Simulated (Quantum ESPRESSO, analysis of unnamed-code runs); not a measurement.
# AlN (P6_3mc):Mg_Al-H (0), modes by finite differences (Quantum ESPRESSO)

Aim: the highest vibrational modes at Mg_Al-H in AlN (P6_3mc), charge 0, from forces under small displacements. Model: a cell of 72 host atoms with 1 Mg put on a site of the host and 1 H added.

Program: Quantum ESPRESSO 7.5. Level of theory: Quantum ESPRESSO plane-wave DFT, LDA, GBRV 1.5 LDA potentials; relaxation and finite-displacement force constants of a defect supercell. Results are calculated unless marked as measured.

**1. Starting point**

The cell holds 73 atoms: 35 Al, 36 N, 1 Mg and 1 H. Cell: a = 9.278 Å, b = 9.278 Å, c = 9.905 Å, α = 90.0°, β = 90.0°, γ = 120.0°. It derives from AlN. Nearest the centre at fractional (0.222, 0.444, 0.440): N12 at 0.02 Å, H73 at 1.03 Å, Mg34 at 1.85 Å, Al2 at 1.89 Å, Al10 at 1.89 Å, Al9 at 1.91 Å, N3 at 3.04 Å, N7 at 3.05 Å.

The host's cell was relaxed beforehand at this level; the supercell's shortest repeat is 9.3 Å, and it is sampled at the zone centre.

**2. Relaxation**

Harmonic modes want a structure without forces; the start is slightly displaced and has no symmetry.

pw.in reads:

```
&CONTROL
  calculation = 'relax'
  prefix = 'pwscf'
  outdir = './tmp'
  pseudo_dir = './pseudo'
  tprnfor = .true.
  disk_io = 'low'
  nstep = 90
  forc_conv_thr = 0.00047
  etot_conv_thr = 0.0001
/
&SYSTEM
  ibrav = 0
  nat = 73
  ntyp = 4
  ecutwfc = 45
  ecutrho = 360
  nbnd = 156
  occupations = 'smearing'
  smearing = 'fd'
  degauss = 0.00073499
  nosym = .true.
/
&ELECTRONS
  conv_thr = 7d-08
  electron_maxstep = 100
  mixing_beta = 0.5
/
&IONS
  ion_dynamics = 'bfgs'
/
ATOMIC_SPECIES
Al    26.9815 al_lda_v1.uspp.F.UPF
N     14.0070 n_lda_v1.2.uspp.F.UPF
Mg    24.3050 mg_lda_v1.4.uspp.F.UPF
H      1.0080 h_lda_v1.4.uspp.F.UPF
CELL_PARAMETERS angstrom
   9.2778837967    0.0000000000    0.0000000000
  -4.6389418984    8.0348828905    0.0000000000
   0.0000000000    0.0000000000    9.9051651020
ATOMIC_POSITIONS crystal
Al     0.2225030702    0.1116688260    0.2496351119
Al     0.1092468441    0.2213734167    0.4985469329
N      0.1124593440    0.2247242173    0.1902001787
N      0.2216763050    0.1120255764    0.4414859988
[... 2 atom lines left out ...]
N      0.1068336189    0.2198148371    0.6881565047
[... 1 atom line left out ...]
Al     0.2223011634    0.4440954695    0.2462389719
Al     0.1101949071    0.5554650122    0.5002202350
N      0.1081913169    0.5546636583    0.1894637257
N      0.2219048119    0.4464249923    0.4397226435
Al     0.2229951599    0.4460954752    0.7491664737
[... 1 atom line left out ...]
N      0.1092015750    0.5556976998    0.6930033070
[... 1 atom line left out ...]
Al     0.2230523760    0.7815122739    0.2512045924
[... 2 atom lines left out ...]
N      0.2246437545    0.7804632967    0.4399223460
Al     0.2221181821    0.7769128464    0.7502429861
[... 4 atom lines left out ...]
Al     0.4452536049    0.2216113617    0.4994904871
N      0.4454620483    0.2250664392    0.1902973728
[... 3 atom lines left out ...]
N      0.4450292960    0.2234699970    0.6904308719
[... 1 atom line left out ...]
Al     0.5537921091    0.4450916464    0.2474937045
Mg     0.4408696215    0.5549871410    0.4986858285
N      0.4468049983    0.5597462026    0.1896860277
N      0.5547385273    0.4448279037    0.4416921432
[... 2 atom lines left out ...]
N      0.4435172058    0.5535869817    0.6913390476
[... 1 atom line left out ...]
Al     0.5551482592    0.7766744096    0.2498706376
Al     0.4401585015    0.8867767109    0.5005981148
[... 1 atom line left out ...]
N      0.5559897999    0.7761993522    0.4421252169
Al     0.5543327441    0.7749087213    0.7519419184
[... 1 atom line left out ...]
N      0.4432757424    0.8870684173    0.6926092147
[... 1 atom line left out ...]
Al     0.8866840207    0.1087257763    0.2519539130
Al     0.7784302760    0.2240254636    0.5000688225
N      0.7763501634    0.2216123477    0.1900971650
N      0.8885514726    0.1104105394    0.4404913530
[... 2 atom lines left out ...]
N      0.7786957514    0.2195077638    0.6906297798
[... 1 atom line left out ...]
Al     0.8889176730    0.4445778152    0.2489109842
[... 2 atom lines left out ...]
N      0.8883412927    0.4449889697    0.4408943719
[... 12 atom lines left out ...]
H      0.1008505679    0.3840119390    0.4060688684
K_POINTS gamma
```

The run is started by

```
OMP_NUM_THREADS=1 mpirun -n 4 pw.x -in pw.in > pw.out
```

Log:

```text
[shortened: banners, details of potentials and solvers, and blank lines are left out]
     gamma-point specific algorithms are used
     one sub-group per band group will be used
     scalapack distributed-memory algorithm (size of sub-group:  2*  2 procs)
     bravais-lattice index     =            0
     lattice parameter (alat)  =      17.5327  a.u.
     unit-cell volume          =    4982.9531 (a.u.)^3
     number of atoms/cell      =           73
     number of atomic types    =            4
     number of electrons       =       296.00
     number of Kohn-Sham states=          156
     kinetic-energy cutoff     =      45.0000  Ry
     charge density cutoff     =     360.0000  Ry
     scf convergence threshold =      7.0E-08
     mixing beta               =       0.5000
     number of iterations used =            8  plain     mixing
     energy convergence thresh.=      1.0E-04
     force convergence thresh. =      4.7E-04
     Exchange-correlation=  SLA  PZ   NOGX NOGC
                           (   1   1   0   0   0   0   0)
     nstep                     =           90
     crystal axes: (cart. coord. in units of alat)
               a(1) = (   1.000000   0.000000   0.000000 )
               a(2) = (  -0.500000   0.866025   0.000000 )
               a(3) = (   0.000000   0.000000   1.067610 )
     PseudoPot. # 1 for Al read from file:
     al_lda_v1.uspp.F.UPF
     Pseudo is Ultrasoft + core correction, Zval =  3.0
[...]
PseudoPot. # 2 for N  read from file:
     n_lda_v1.2.uspp.F.UPF
     Pseudo is Ultrasoft + core correction, Zval =  5.0
     PseudoPot. # 3 for Mg read from file:
     mg_lda_v1.4.uspp.F.UPF
     Pseudo is Ultrasoft, Zval = 10.0
[...]
PseudoPot. # 4 for H  read from file:
     h_lda_v1.4.uspp.F.UPF
     Pseudo is Ultrasoft, Zval =  1.0
     atomic species   valence    mass     pseudopotential
     Al                3.00    26.98150     Al( 1.00)
     N                 5.00    14.00700     N ( 1.00)
     Mg               10.00    24.30500     Mg( 1.00)
     H                 1.00     1.00800     H ( 1.00)
     No symmetry found
     site n.     atom                  positions (alat units)
         1        Al     tau(   1) = (   0.1666687   0.0967080   0.2665130  )
         2        Al     tau(   2) = (  -0.0014399   0.1917150   0.5322539  )
         3        N      tau(   3) = (   0.0000972   0.1946169   0.2030597  )
         4        N      tau(   4) = (   0.1656635   0.0970170   0.4713350  )
[...]
number of k points=     1  Fermi-Dirac smearing, width (Ry)=  0.0007
                       cart. coord. in units 2pi/alat
        k(    1) = (   0.0000000   0.0000000   0.0000000), wk =   2.0000000
     Dense  grid:   287220 G-vectors     FFT dimensions: ( 108, 108, 120)
     Smooth grid:   101614 G-vectors     FFT dimensions: (  75,  75,  80)
     starting charge     295.6228, renormalised to     296.0000
     Self-consistent Calculation
     iteration #  1     ecut=    45.00 Ry     beta= 0.50
     total energy              =   -1084.99503905 Ry
     estimated scf accuracy    <      22.62761810 Ry
     iteration #  2     ecut=    45.00 Ry     beta= 0.50
     total energy              =   -1091.65023578 Ry
     estimated scf accuracy    <       2.35345749 Ry
     iteration #  3     ecut=    45.00 Ry     beta= 0.50
     total energy              =   -1091.77441996 Ry
     estimated scf accuracy    <       0.23042113 Ry
[...]
c_bands:  1 eigenvalues not converged
[...]
[... 103 further cycles ...]
[...]
estimated scf accuracy    <       0.00000013 Ry
     iteration #  4     ecut=    45.00 Ry     beta= 0.50
     total energy              =   -1091.98914672 Ry
     estimated scf accuracy    <       0.00000001 Ry
     iteration #  5     ecut=    45.00 Ry     beta= 0.50
     total energy              =   -1091.98914677 Ry
     estimated scf accuracy    <          2.1E-09 Ry
     iteration #  6     ecut=    45.00 Ry     beta= 0.50
     End of self-consistent calculation
          k = 0.0000 0.0000 0.0000 ( 12749 PWs)   bands (ev):
   -64.7848 -32.2807 -32.2309 -32.2240  -8.7940  -7.9218  -7.1752  -7.0724
    -6.8758  -6.8296  -6.7567  -6.7098  -6.6422  -6.5511  -6.1737  -6.1593
    -6.1525  -6.1420  -6.1012  -6.0473  -6.0402  -6.0265  -5.9861  -5.9841
    -5.8269  -5.7927  -5.5128  -5.4425  -5.4023  -5.3947  -5.3790  -5.3609
[...]
the Fermi energy is     8.1324 ev
!    total energy              =   -1091.98914677 Ry
     estimated scf accuracy    <          1.4E-10 Ry
     smearing contrib. (-TS)   =       0.00000000 Ry
     internal energy E=F+TS    =   -1091.98914677 Ry
     The total energy is F=E-TS. E is the sum of the following terms:
     one-electron contribution =    -154.16369226 Ry
     hartree contribution      =     261.17083525 Ry
     xc contribution           =    -366.49506164 Ry
     ewald contribution        =    -832.50122812 Ry
     convergence has been achieved in   6 iterations
     Forces acting on atoms (cartesian axes, Ry/au):
     atom    1 type  1   force =    -0.00020217    0.00002086   -0.00010300
     atom    2 type  1   force =    -0.00021764   -0.00005646    0.00002924
     atom    3 type  2   force =    -0.00016885    0.00015104   -0.00003659
     atom    4 type  2   force =    -0.00001613   -0.00005854   -0.00002629
[...]
Total force =     0.001973     Total SCF correction =     0.000029
     Energy error            =      1.1E-05 Ry
     Gradient error          =      5.8E-04 Ry/Bohr
     number of scf cycles    =  17
     number of bfgs steps    =  16
     energy             old  =   -1091.9891362431 Ry
     energy             new  =   -1091.9891467719 Ry
     CASE: energy            _new < energy            _old
     new trust radius        =       0.0013328520 bohr
     new conv_thr            =       0.0000000007 Ry
ATOMIC_POSITIONS (crystal)
Al               0.2235341886        0.1114880852        0.2493828712
Al               0.1089327179        0.2102866006        0.5063516933
N                0.1112213715        0.2210081861        0.1897950692
N                0.2242247123        0.1108262272        0.4414848096
[...]
Self-consistent Calculation
     iteration #  1     ecut=    45.00 Ry     beta= 0.50
     total energy              =   -1091.98915166 Ry
     estimated scf accuracy    <       0.00000361 Ry
     iteration #  2     ecut=    45.00 Ry     beta= 0.50
     total energy              =   -1091.98915204 Ry
     estimated scf accuracy    <       0.00000037 Ry
     iteration #  3     ecut=    45.00 Ry     beta= 0.50
     total energy              =   -1091.98915211 Ry
     estimated scf accuracy    <       0.00000007 Ry
     iteration #  4     ecut=    45.00 Ry     beta= 0.50
     total energy              =   -1091.98915211 Ry
     estimated scf accuracy    <          5.8E-09 Ry
     iteration #  5     ecut=    45.00 Ry     beta= 0.50
     total energy              =   -1091.98915212 Ry
     estimated scf accuracy    <          1.1E-09 Ry
     iteration #  6     ecut=    45.00 Ry     beta= 0.50
     End of self-consistent calculation
          k = 0.0000 0.0000 0.0000 ( 12749 PWs)   bands (ev):
   -64.7844 -32.2803 -32.2304 -32.2236  -8.7946  -7.9218  -7.1754  -7.0721
    -6.8760  -6.8298  -6.7566  -6.7093  -6.6423  -6.5513  -6.1740  -6.1595
    -6.1527  -6.1423  -6.1017  -6.0473  -6.0398  -6.0260  -5.9863  -5.9838
    -5.8270  -5.7927  -5.5126  -5.4428  -5.4021  -5.3951  -5.3794  -5.3607
[...]
the Fermi energy is     8.1324 ev
!    total energy              =   -1091.98915212 Ry
     estimated scf accuracy    <          8.6E-11 Ry
     smearing contrib. (-TS)   =       0.00000000 Ry
     internal energy E=F+TS    =   -1091.98915212 Ry
     The total energy is F=E-TS. E is the sum of the following terms:
     one-electron contribution =    -154.16445866 Ry
     hartree contribution      =     261.17134129 Ry
     xc contribution           =    -366.49524943 Ry
     ewald contribution        =    -832.50078532 Ry
     convergence has been achieved in   6 iterations
     Forces acting on atoms (cartesian axes, Ry/au):
     atom    1 type  1   force =    -0.00016323   -0.00000189   -0.00004330
     atom    2 type  1   force =    -0.00006822   -0.00005987    0.00002841
     atom    3 type  2   force =    -0.00008625    0.00010640   -0.00014705
     atom    4 type  2   force =    -0.00000874   -0.00006604   -0.00003127
[...]
Total force =     0.001399     Total SCF correction =     0.000022
     Energy error            =      5.3E-06 Ry
     Gradient error          =      3.8E-04 Ry/Bohr
     bfgs converged in  18 scf cycles and  17 bfgs steps
     (criteria: energy <  1.0E-04 Ry, force <  4.7E-04 Ry/Bohr)
     End of BFGS Geometry Optimization
     Final energy             =   -1091.9891521155 Ry
Begin final coordinates
ATOMIC_POSITIONS (crystal)
Al               0.2235341886        0.1114880852        0.2493828712
Al               0.1089327179        0.2102866006        0.5063516933
N                0.1112213715        0.2210081861        0.1897950692
N                0.2242247123        0.1108262272        0.4414848096
[...]
End final coordinates
   JOB DONE.
```

Elapsed: 6.6 min, on 4 MPI ranks of Arm Neoverse V1, shared host; peak memory 1.5 GiB; 26 min of CPU time.

Relaxation path:

```csv
step,energy less that of the first step (eV)
0,0.0000
1,-1.4320
2,-1.8068
3,-1.9550
4,-2.0326
5,-2.0734
6,-2.0883
7,-2.0980
8,-2.1029
9,-2.1063
10,-2.1086
11,-2.1101
12,-2.1109
13,-2.1113
14,-2.1116
15,-2.1119
16,-2.1120
17,-2.1121
```

The atoms that moved most (Å):

```csv
atom,dx,dy,dz,length
H73,-0.240,-0.137,-0.071,0.285
N12,-0.206,-0.139,-0.092,0.265
N44,-0.025,0.114,-0.054,0.128
Al2,0.049,-0.089,0.077,0.128
Al10,-0.060,0.084,0.061,0.120
N36,0.088,-0.062,-0.050,0.118
Al9,0.017,0.017,-0.116,0.118
N39,-0.025,0.004,0.107,0.110
```

First to last step the energy falls by 2.112 eV; the largest move, 0.28 Å, is that of H73.

**3. Displaced atoms**

Forces at +u and −u give one row of force constants by a central difference; the threshold is tighter, since small differences of forces are read.

7 atoms, the light atom and those nearest to it (Al2, Al9, Al10, N12, N52, N60 and H73) are moved by ±0.015 Å along x, y and z, one at a time: 42 runs. The first:

pw.in reads:

```
&CONTROL
  calculation = 'scf'
  prefix = 'pwscf'
  outdir = './tmp'
  pseudo_dir = './pseudo'
  tprnfor = .true.
  disk_io = 'low'
/
&SYSTEM
  ibrav = 0
  nat = 73
  ntyp = 4
  ecutwfc = 45
  ecutrho = 360
  nbnd = 156
  occupations = 'smearing'
  smearing = 'fd'
  degauss = 0.00073499
  nosym = .true.
/
&ELECTRONS
  conv_thr = 1d-09
  electron_maxstep = 100
  mixing_beta = 0.5
  startingpot = 'file'
  startingwfc = 'file'
/
ATOMIC_SPECIES
Al    26.9815 al_lda_v1.uspp.F.UPF
N     14.0070 n_lda_v1.2.uspp.F.UPF
Mg    24.3050 mg_lda_v1.4.uspp.F.UPF
H      1.0080 h_lda_v1.4.uspp.F.UPF
CELL_PARAMETERS angstrom
   9.2778837967    0.0000000000    0.0000000000
  -4.6389418984    8.0348828905    0.0000000000
   0.0000000000    0.0000000000    9.9051651020
ATOMIC_POSITIONS crystal
Al     0.2235341886    0.1114880852    0.2493828712
Al     0.1105494659    0.2102866006    0.5063516933
[... 6 atom lines left out ...]
Al     0.2251552771    0.4461577440    0.2345755476
Al     0.1089585647    0.5658803164    0.5063971091
[... 1 atom line left out ...]
N      0.1910874596    0.4291557676    0.4304673086
[... 21 atom lines left out ...]
Mg     0.4412919615    0.5542149668    0.4965279512
[... 38 atom lines left out ...]
H      0.0664991120    0.3669577208    0.3989043916
K_POINTS gamma
```

Log:

```text
[shortened: banners, details of potentials and solvers, and blank lines are left out]
[banner, memory and clock lines left out]
     gamma-point specific algorithms are used
     one sub-group per band group will be used
     bravais-lattice index     =            0
     lattice parameter (alat)  =      17.5327  a.u.
     unit-cell volume          =    4982.9531 (a.u.)^3
     number of atoms/cell      =           73
     number of atomic types    =            4
     number of electrons       =       296.00
     number of Kohn-Sham states=          156
     kinetic-energy cutoff     =      45.0000  Ry
     charge density cutoff     =     360.0000  Ry
     scf convergence threshold =      1.0E-09
     mixing beta               =       0.5000
     number of iterations used =            8  plain     mixing
     Exchange-correlation=  SLA  PZ   NOGX NOGC
                           (   1   1   0   0   0   0   0)
     crystal axes: (cart. coord. in units of alat)
[...]
The initial density is read from file :
     ./tmp/pwscf.save/charge-density
     Self-consistent Calculation
     iteration #  1     ecut=    45.00 Ry     beta= 0.50
     total energy              =   -1091.98862555 Ry
     estimated scf accuracy    <       0.00090954 Ry
     iteration #  2     ecut=    45.00 Ry     beta= 0.50
[...]
total energy              =   -1091.98893635 Ry
     estimated scf accuracy    <          1.4E-09 Ry
     iteration #  9     ecut=    45.00 Ry     beta= 0.50
[...]
k = 0.0000 0.0000 0.0000 ( 12749 PWs)   bands (ev):
   -64.7852 -32.2811 -32.2313 -32.2246  -8.7809  -7.9206  -7.1753  -7.0749
[...]
the Fermi energy is     8.1333 ev
!    total energy              =   -1091.98893635 Ry
     estimated scf accuracy    <          4.4E-10 Ry
[...]
convergence has been achieved in   9 iterations
     Forces acting on atoms (cartesian axes, Ry/au):
     atom    1 type  1   force =    -0.00020417   -0.00003970   -0.00120794
[...]
Total force =     0.017728     Total SCF correction =     0.000033
```

The job ended after 29 s (4 MPI ranks; peak memory 1.2 GiB).

Force on H73 when it is itself moved (eV/Å):

```csv
move,Fx,Fy,Fz
−x,0.3523,0.1713,0.1220
+x,-0.3845,-0.1984,-0.1250
−y,0.1776,0.1513,0.0742
+y,-0.1914,-0.1573,-0.0681
−z,0.1207,0.0679,0.1068
+z,-0.1258,-0.0743,-0.0922
```

The 42 runs took 19 min together.

**4. The modes**

The force constants among the moved atoms are symmetrised, corrected on the diagonal by the sum over all atoms, weighted by the masses and diagonalised.

Frequencies (cm⁻¹): 308, 320, 359, 364, 464, 467, 470, 486, 494, 535, 586, 587, 603, 629, 636, 678, 722, 731, 967, 992, 3167.

The highest, neighbours within 1.3 cm⁻¹ together:

```csv
mode (cm⁻¹),modes,mostly on,share
3167,1,H73,0.94
992,1,H73,0.93
967,1,H73,0.90
731,1,2 N atoms,0.81
722,1,3 N atoms,0.82
678,1,3 N atoms,0.92
636,1,N12,0.62
629,1,3 N atoms,0.88
```

With one mass changed (modes that lie mostly on that atom and can be followed):

```csv
atom,new mass (u),mode (cm⁻¹),with the new mass (cm⁻¹),old over new
H73,2.014,3166,2312,1.370
H73,2.014,992,743,1.335
```

**5. Results**

| Property | Result |
| --- | --- |
| atoms displaced | 7 |
| highest modes | 3167, 992, 967, 731 cm⁻¹ |
| highest mode lies on | H73, share 0.94 |

What this shows: The highest mode lies at 3167 cm⁻¹, with a share of 0.94 on H73. In the relaxed cell the nearest neighbours of H73 are N12 at 1.05 Å, Al10 at 1.99 Å and Al2 at 1.99 Å. A mass of 2.01 u on H73 moves the 3166 cm⁻¹ mode to 2312 cm⁻¹, a ratio of 1.370 against 1.414 for the atom alone on a fixed wall. The host's spectrum isn't part of this session; modes inside it are discrete here only because the other atoms are held. The runs told in this session's steps took 26 min of wall time together, on 4 MPI ranks. Limits: harmonic modes at zero temperature, one cell at the zone centre, and LDA's own bond lengths, which move frequencies by a few per cent; hydrogen in a bridge or a short hydrogen bond is strongly anharmonic, and modes on the outer displaced atoms depend on the cut.

[Logs are printed without paths, hosts, clocks, repeated set-up lines and the standing remarks that a program may print on its own settings, such as how far it seeks lower states.]

[Hosts, paths, dates, database ids (printed as entryN), source tags and the programs' standing remarks are cut or masked in the printed files.]
